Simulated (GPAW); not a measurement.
**Quasiparticle gap of HfSeS (1T multilayer) in GPAW**

Aim: the G0W0 gap of HfSeS (1T multilayer) on LDA, step by step.

Main program and level: GPAW 26.7.0; LDA and many-body steps on it, plane waves.

Report form: the programs' logs are mostly left out.

## (1) The starting structure

The cell holds 6 atoms: 2 Hf, 2 S and 2 Se. Its edges and angles: a = 3.705 Å, b = 3.705 Å, c = 20.100 Å, α = 90.0°, β = 90.0°, γ = 120.0°. It derives from HfSeS. Vacuum lies along c.

The start is a generated structure, not a measured one. Spin-orbit coupling is left out unless a step names it.

## (2) Relaxation

This step: GPAW 26.7.0; DFT, LDA, plane waves, PAW.

A relaxation at this level of theory: leftover forces would pass straight into the levels.

Contents of run.py:

```python
import json
import numpy as np
from gpaw.mpi import world
from ase import Atoms
from ase.constraints import FixSymmetry
from ase.filters import FrechetCellFilter
from ase.optimize import BFGS
from gpaw import GPAW, PW, FermiDirac

atoms = Atoms(['Hf', 'S', 'Se', 'Hf', 'S', 'Se'],
    cell=[[3.7050000000, 0.0000000000, 0.0000000000],
      [-1.8525000000, 3.2086241210, 0.0000000000],
      [0.0000000000, 0.0000000000, 20.1000000000]],
    scaled_positions=[[0.0000000000, 0.0000000000, 0.3495024876],
      [0.3333333333, 0.6666666667, 0.4241293532],
      [0.6666666667, 0.3333333333, 0.2748756218],
      [0.0000000000, 0.0000000000, 0.6504975124],
      [0.3333333333, 0.6666666667, 0.7251243782],
      [0.6666666667, 0.3333333333, 0.5758706468]],
    pbc=(True, True, False))
atoms.set_constraint(FixSymmetry(atoms))
atoms.calc = GPAW(mode=PW(550),
    xc='LDA',
    kpts={'size': (9, 9, 1), 'gamma': True},
    occupations=FermiDirac(0.02),
    convergence={'density': 1e-5},
    txt='relax.txt')
steps = []
opt = BFGS(FrechetCellFilter(atoms, mask=[1, 1, 0, 0, 0, 1]), logfile='bfgs.log')
opt.attach(lambda: steps.append([atoms.get_potential_energy(), atoms.cell[:], atoms.positions.copy(), atoms.get_forces()]))
converged = opt.run(fmax=0.03, steps=50)
res = {'converged': bool(converged), 'steps': steps, 'cell': atoms.cell[:], 'frac': atoms.get_scaled_positions()}

if world.rank == 0:
    with open('result.json', 'w') as f:
        json.dump(res, f, default=lambda x: x.tolist())
```

Started as:

```console
> mpirun -n 8 gpaw python run.py
```

Elapsed: 5.5 min, on 8 MPI ranks of Arm Neoverse V1, shared host; peak memory 2.5 GiB; 34 min of CPU time.

The steps of the relaxation:

```
step  energy less that of the first step (eV)  largest force (eV/Å)
   1                                   0.0000                1.7314
   2                                  -0.1272                1.1861
   3                                  -0.2668                0.2794
   4                                  -0.2730                0.1841
   5                                  -0.2920                0.2390
   6                                  -0.2956                0.2622
   7                                  -0.3019                0.2291
   8                                  -0.3069                0.1935
   9                                  -0.3101                0.0856
  10                                  -0.3108                0.0357
  11                                  -0.3109                0.0325
  12                                  -0.3110                0.0417
  13                                  -0.3114                0.0583
  14                                  -0.3122                0.0789
  15                                  -0.3139                0.1020
  16                                  -0.3162                0.1008
  17                                  -0.3175                0.0639
  18                                  -0.3180                0.0166
```

The atoms that moved most (Å):

```
atom     dx     dy      dz  length
 Hf1  0.000  0.000   0.179   0.179
 Se6  0.000  0.000  -0.144   0.144
  S5  0.000  0.000  -0.143   0.143
  S2  0.000  0.000   0.071   0.071
 Se3  0.000  0.000   0.067   0.067
 Hf4  0.000  0.000  -0.029   0.029
```

Final coordinates:

```xyz
6
Lattice="3.6180 0.0000 0.0000 -1.8090 3.1333 0.0000 0.0000 0.0000 20.1000" Properties=species:S:1:pos:R:3
Hf    0.0000    0.0000    7.2037
S     0.0000    2.0888    8.5952
Se    1.8090    1.0444    5.5917
Hf    0.0000    0.0000   13.0453
S     0.0000    2.0888   14.4317
Se    1.8090    1.0444   11.4308
```

## (3) Ground state

The ground-state density comes first.

Contents of run.py:

```python
import json
import numpy as np
from gpaw.mpi import world
from ase import Atoms
from gpaw import GPAW, PW, FermiDirac

atoms = Atoms(['Hf', 'S', 'Se', 'Hf', 'S', 'Se'],
    cell=[[3.6179830313, 0.0000000000, 0.0000000000],
      [-1.8089915157, 3.1332652156, 0.0000000000],
      [0.0000000000, 0.0000000000, 20.1000000000]],
    scaled_positions=[[0.0000000000, 0.0000000000, 0.3583951532],
      [0.3333333333, 0.6666666667, 0.4276239427],
      [0.6666666667, 0.3333333333, 0.2781936082],
      [0.0000000000, 0.0000000000, 0.6490198730],
      [0.3333333333, 0.6666666667, 0.7179932233],
      [0.6666666667, 0.3333333333, 0.5686948156]],
    pbc=(True, True, False))
calc = GPAW(mode=PW(450),
    xc='LDA',
    kpts={'size': (12, 12, 1), 'gamma': True},
    occupations=FermiDirac(0.001),
    nbands=-9,
    convergence={'density': 1e-6, 'bands': -3},
    maxiter=100,
    txt='gs.txt')
atoms.calc = calc
res = {'energy': atoms.get_potential_energy(), 'forces': atoms.get_forces(), 'stress': atoms.get_stress()}
kpts = calc.get_ibz_k_points()
res['kpts'] = kpts
res['eigenvalues'] = [calc.get_eigenvalues(kpt=k) for k in range(len(kpts))]
res['n_electrons'] = calc.get_number_of_electrons()
calc.write('gs.gpw')

if world.rank == 0:
    with open('result.json', 'w') as f:
        json.dump(res, f, default=lambda x: x.tolist())
```

Started as:

```console
> mpirun -n 8 gpaw python run.py
```

Run time: 27 s. Hardware: 8 MPI ranks; peak memory 1.5 GiB; 3.1 min of CPU time.

Numbers from this step:

- total energy: -42.94 eV
- gap: 0.4501 eV
- k of the valence top: 0, 0, 0
- k of the conduction bottom: 0.5, 0.5, 0
- least direct gap: 1.392 eV

The gap is indirect, with the least direct gap 0.94 eV higher.

## (4) Bands along the symmetry lines

The cheap functional maps the bands first; the places of the edges decide which points the dearer methods must see.

Contents of run.py:

```python
import json
import numpy as np
from gpaw.mpi import world
from gpaw import GPAW

path = [[0.000000, 0.000000, 0.000000],
    [0.062500, 0.000000, 0.000000],
    [0.125000, 0.000000, 0.000000],
    [0.187500, 0.000000, 0.000000],
    [0.250000, 0.000000, 0.000000],
    [0.312500, 0.000000, 0.000000],
    [0.375000, 0.000000, 0.000000],
    [0.437500, 0.000000, 0.000000],
    [0.500000, 0.000000, 0.000000],
    [0.479167, 0.041667, 0.000000],
    [0.458333, 0.083333, 0.000000],
    [0.437500, 0.125000, 0.000000],
    [0.416667, 0.166667, 0.000000],
    [0.395833, 0.208333, 0.000000],
    [0.375000, 0.250000, 0.000000],
    [0.354167, 0.291667, 0.000000],
    [0.333333, 0.333333, 0.000000],
    [0.291667, 0.291667, 0.000000],
    [0.250000, 0.250000, 0.000000],
    [0.208333, 0.208333, 0.000000],
    [0.166667, 0.166667, 0.000000],
    [0.125000, 0.125000, 0.000000],
    [0.083333, 0.083333, 0.000000],
    [0.041667, 0.041667, 0.000000],
    [0.000000, 0.000000, 0.000000]]
calc = GPAW('gs.gpw').fixed_density(kpts=path,
    symmetry='off',
    nbands=34,
    convergence={'bands': 30},
    txt='bands.txt')
res = {}
kpts = calc.get_ibz_k_points()
res['kpts'] = kpts
res['eigenvalues'] = [calc.get_eigenvalues(kpt=k) for k in range(len(kpts))]
res['n_electrons'] = calc.get_number_of_electrons()

if world.rank == 0:
    with open('result.json', 'w') as f:
        json.dump(res, f, default=lambda x: x.tolist())
```

Started as:

```console
> mpirun -n 8 gpaw python run.py
```

The job ended after 38 s (8 MPI ranks; peak memory 1.6 GiB).

Numbers from this step:

```yaml
gap: 0.4501 eV
k_of_the_valence_top: 0, 0, 0
k_of_the_conduction_bottom: 0.5, 0, 0
least_direct_gap: 1.392 eV
```

The gap is 0.450 eV, as in the run before at this level.

Electronic bands along the path, in eV, zero at the top of the highest filled band:

| point | band 21 | band 22 | band 23 | band 24 | band 25 | band 26 | band 27 | band 28 |
| --- | --- | --- | --- | --- | --- | --- | --- | --- |
| Γ | -0.12 | -0.12 | 0.00 | 0.00 | 1.39 | 1.39 | 1.43 | 1.43 |
| halfway | -1.25 | -1.15 | -1.00 | -0.80 | 0.92 | 0.96 | 2.71 | 2.78 |
| M | -2.12 | -1.45 | -1.33 | -1.14 | 0.45 | 0.55 | 3.49 | 3.50 |
| halfway | -2.47 | -2.17 | -1.96 | -1.68 | 1.31 | 1.53 | 3.18 | 3.24 |
| K | -2.34 | -2.31 | -2.20 | -2.18 | 2.15 | 2.23 | 2.68 | 2.84 |
| halfway | -1.84 | -1.79 | -1.13 | -0.97 | 1.56 | 1.68 | 2.04 | 2.23 |
| Γ | -0.12 | -0.12 | 0.00 | 0.00 | 1.39 | 1.39 | 1.43 | 1.43 |

## (5) Empty states on the mesh, 9×9×1 mesh, 380 bands

The sums over transitions need many empty states on a uniform mesh; this step solves for them.

Contents of run.py:

```python
import json
import numpy as np
from gpaw.mpi import world
from gpaw import GPAW

calc = GPAW('gs.gpw').fixed_density(kpts={'size': (9, 9, 1), 'gamma': True},
    parallel={'domain': 1, 'band': 1},
    txt='nscf.txt')
calc.diagonalize_full_hamiltonian(nbands=380)
calc.write('full.gpw', mode='all')
res = {}
kpts = calc.get_ibz_k_points()
res['kpts'] = kpts
res['eigenvalues'] = [calc.get_eigenvalues(kpt=k) for k in range(len(kpts))]
res['n_electrons'] = calc.get_number_of_electrons()

if world.rank == 0:
    with open('result.json', 'w') as f:
        json.dump(res, f, default=lambda x: x.tolist())
```

Started as:

```console
> mpirun -n 8 gpaw python run.py
```

It took 5.4 min on 8 MPI ranks; peak memory 14 GiB; 38 min of CPU time.

This step gave:

| Property | Result |
| --- | --- |
| gap | 0.4702 eV |
| k of the valence top | 0, 0, 0 |
| k of the conduction bottom | 0.4444, 0, 0 |
| least direct gap | 1.392 eV |
| k points computed | 12 |
| lowest point of the top converged band, above the valence top | 73.1157 eV |

On this mesh the gap is 0.470 eV.

## (6) Screening and self-energy, 9×9×1 mesh, 172 bands, screening to 48 eV

G0W0 replaces the xc potential by the self-energy, built once from these orbitals. Only a window of levels is corrected, while the sums run over the empty bands that the input names.

This step: G0W0 on LDA, plane waves, PAW.

Contents of run.py:

```python
import json
import numpy as np
from gpaw.mpi import world
from gpaw.response.g0w0 import G0W0

gw = G0W0('full.gpw',
    filename='gw',
    kpts=[0, 9],
    bands=(22, 26),
    ecut=48,
    nbands=172,
    truncation='2D',
    integrate_gamma='sphere',
    q0_correction=True,
    frequencies={'type': 'nonlinear', 'domega0': 0.15, 'omega2': 15.0},
    eta=0.1,
    nblocksmax=True)
gw.calculate()
res = {mode: {k: v for k, v in r.items() if k != 'sigma_eskwn'}
       for mode, r in gw.all_results.items()}

if world.rank == 0:
    with open('result.json', 'w') as f:
        json.dump(res, f, default=lambda x: x.tolist())
```

Started as:

```console
> mpirun -n 8 gpaw python run.py
```

Elapsed: 7.5 min, on 8 MPI ranks; peak memory 4.2 GiB; 51 min of CPU time.

Numbers from this step:

```yaml
g0w0_gap_on_the_points_computed: 1.366 eV
least_direct_g0w0_gap_on_the_computed_points: 2.466 eV
z_at_the_valence_top: 0.7452
z_at_the_conduction_bottom: 0.7405
starting_gap_on_the_mesh: 0.4702 eV
k_of_the_valence_top: 0, 0, 0
k_of_the_conduction_bottom: 0.4444, 0, 0
```

The gap on the mesh goes from 0.47 eV to 1.37 eV, a correction of +0.90 eV. The start differs from the 0.45 eV found before because the two sample other k points.

Limits: finite bands, cutoff and mesh; no spin-orbit coupling. v1 is the top filled band, c1 the lowest empty one. The levels before and after the correction (eV, zero at the valence-band top of each column):

```
           conduction bottom  valence top
Kohn-Sham               0.47         0.00
     G0W0               1.37         0.00
```

```csv
,level,energy (eV)
Kohn-Sham,Γ v2-v1,0.000
Kohn-Sham,Γ c1-c2,1.392
Kohn-Sham,(0.444 0 0) v2,-1.329
Kohn-Sham,(0.444 0 0) v1,-1.146
Kohn-Sham,(0.444 0 0) c1,0.470
Kohn-Sham,(0.444 0 0) c2,0.569
G0W0,Γ v2-v1,0.000
G0W0,Γ c1-c2,2.466
G0W0,(0.444 0 0) v2,-1.478
G0W0,(0.444 0 0) v1,-1.284
G0W0,(0.444 0 0) c1,1.366
G0W0,(0.444 0 0) c2,1.464
```

## (7) Where the time went

Times are wall times on 8 MPI ranks of Arm Neoverse V1, shared host, good to a factor of about two.

```csv
step,time,share,memory (GiB)
relaxation,5.5 min,28 %,2.5
ground state,27 s,2 %,1.5
bands along the symmetry lines,38 s,3 %,1.6
empty states on the mesh,5.4 min,28 %,14
screening and self-energy,7.5 min,38 %,4.2
```

## (8) Summary of results

```
LDA gap                              : 0.45 eV, indirect
G0W0 gap on the mesh                 : 1.37 eV
G0W0 gap over the zone (rigid shift) : 1.35 eV
GW settings                          : 9×9×1 mesh, 172 bands, screening to 48 eV, full frequency, Hilbert transform
known limits                         : not at the basis limit; no spin-orbit coupling
```

G0W0 moves the gap on the mesh from 0.47 eV to 1.37 eV (+0.90 eV), with Z of 0.75 and 0.74 at the edges. The mesh misses the band edges by 0.02 eV in all; a rigid shift gives 1.35 eV for the zone. Only 2 of the mesh's irreducible points were corrected, so a valley elsewhere could overtake. Bands and cutoff are finite, so the gap is not at the basis limit. The miss can reach some tenths of an eV and take either sign; the mesh is an error of its own. These stock PAW sets were not made for GW; the filled d or f shell of Hf and Se lies in the frozen core, which bears on start and correction. In the G0W0 run levels were corrected at 2 k points alone, so a gap called «on the mesh» is the least over those, and an edge elsewhere would be missed. The many-body steps are scalar-relativistic: spin-orbit coupling is not in them.

[Paths, hosts, dates, memory and timing lines, banners, echoed tables and standing remarks are left out of the program output.]

[Logs are printed without paths, hosts, clocks, repeated set-up lines and the standing remarks that a program may print on its own settings, such as how far it seeks lower states.]

[Runs of the session that timed out or met a known fault of the program may be left out.]

[Hosts, paths, dates, database ids (printed as entryN), source tags and the programs' standing remarks are cut or masked in the printed files.]
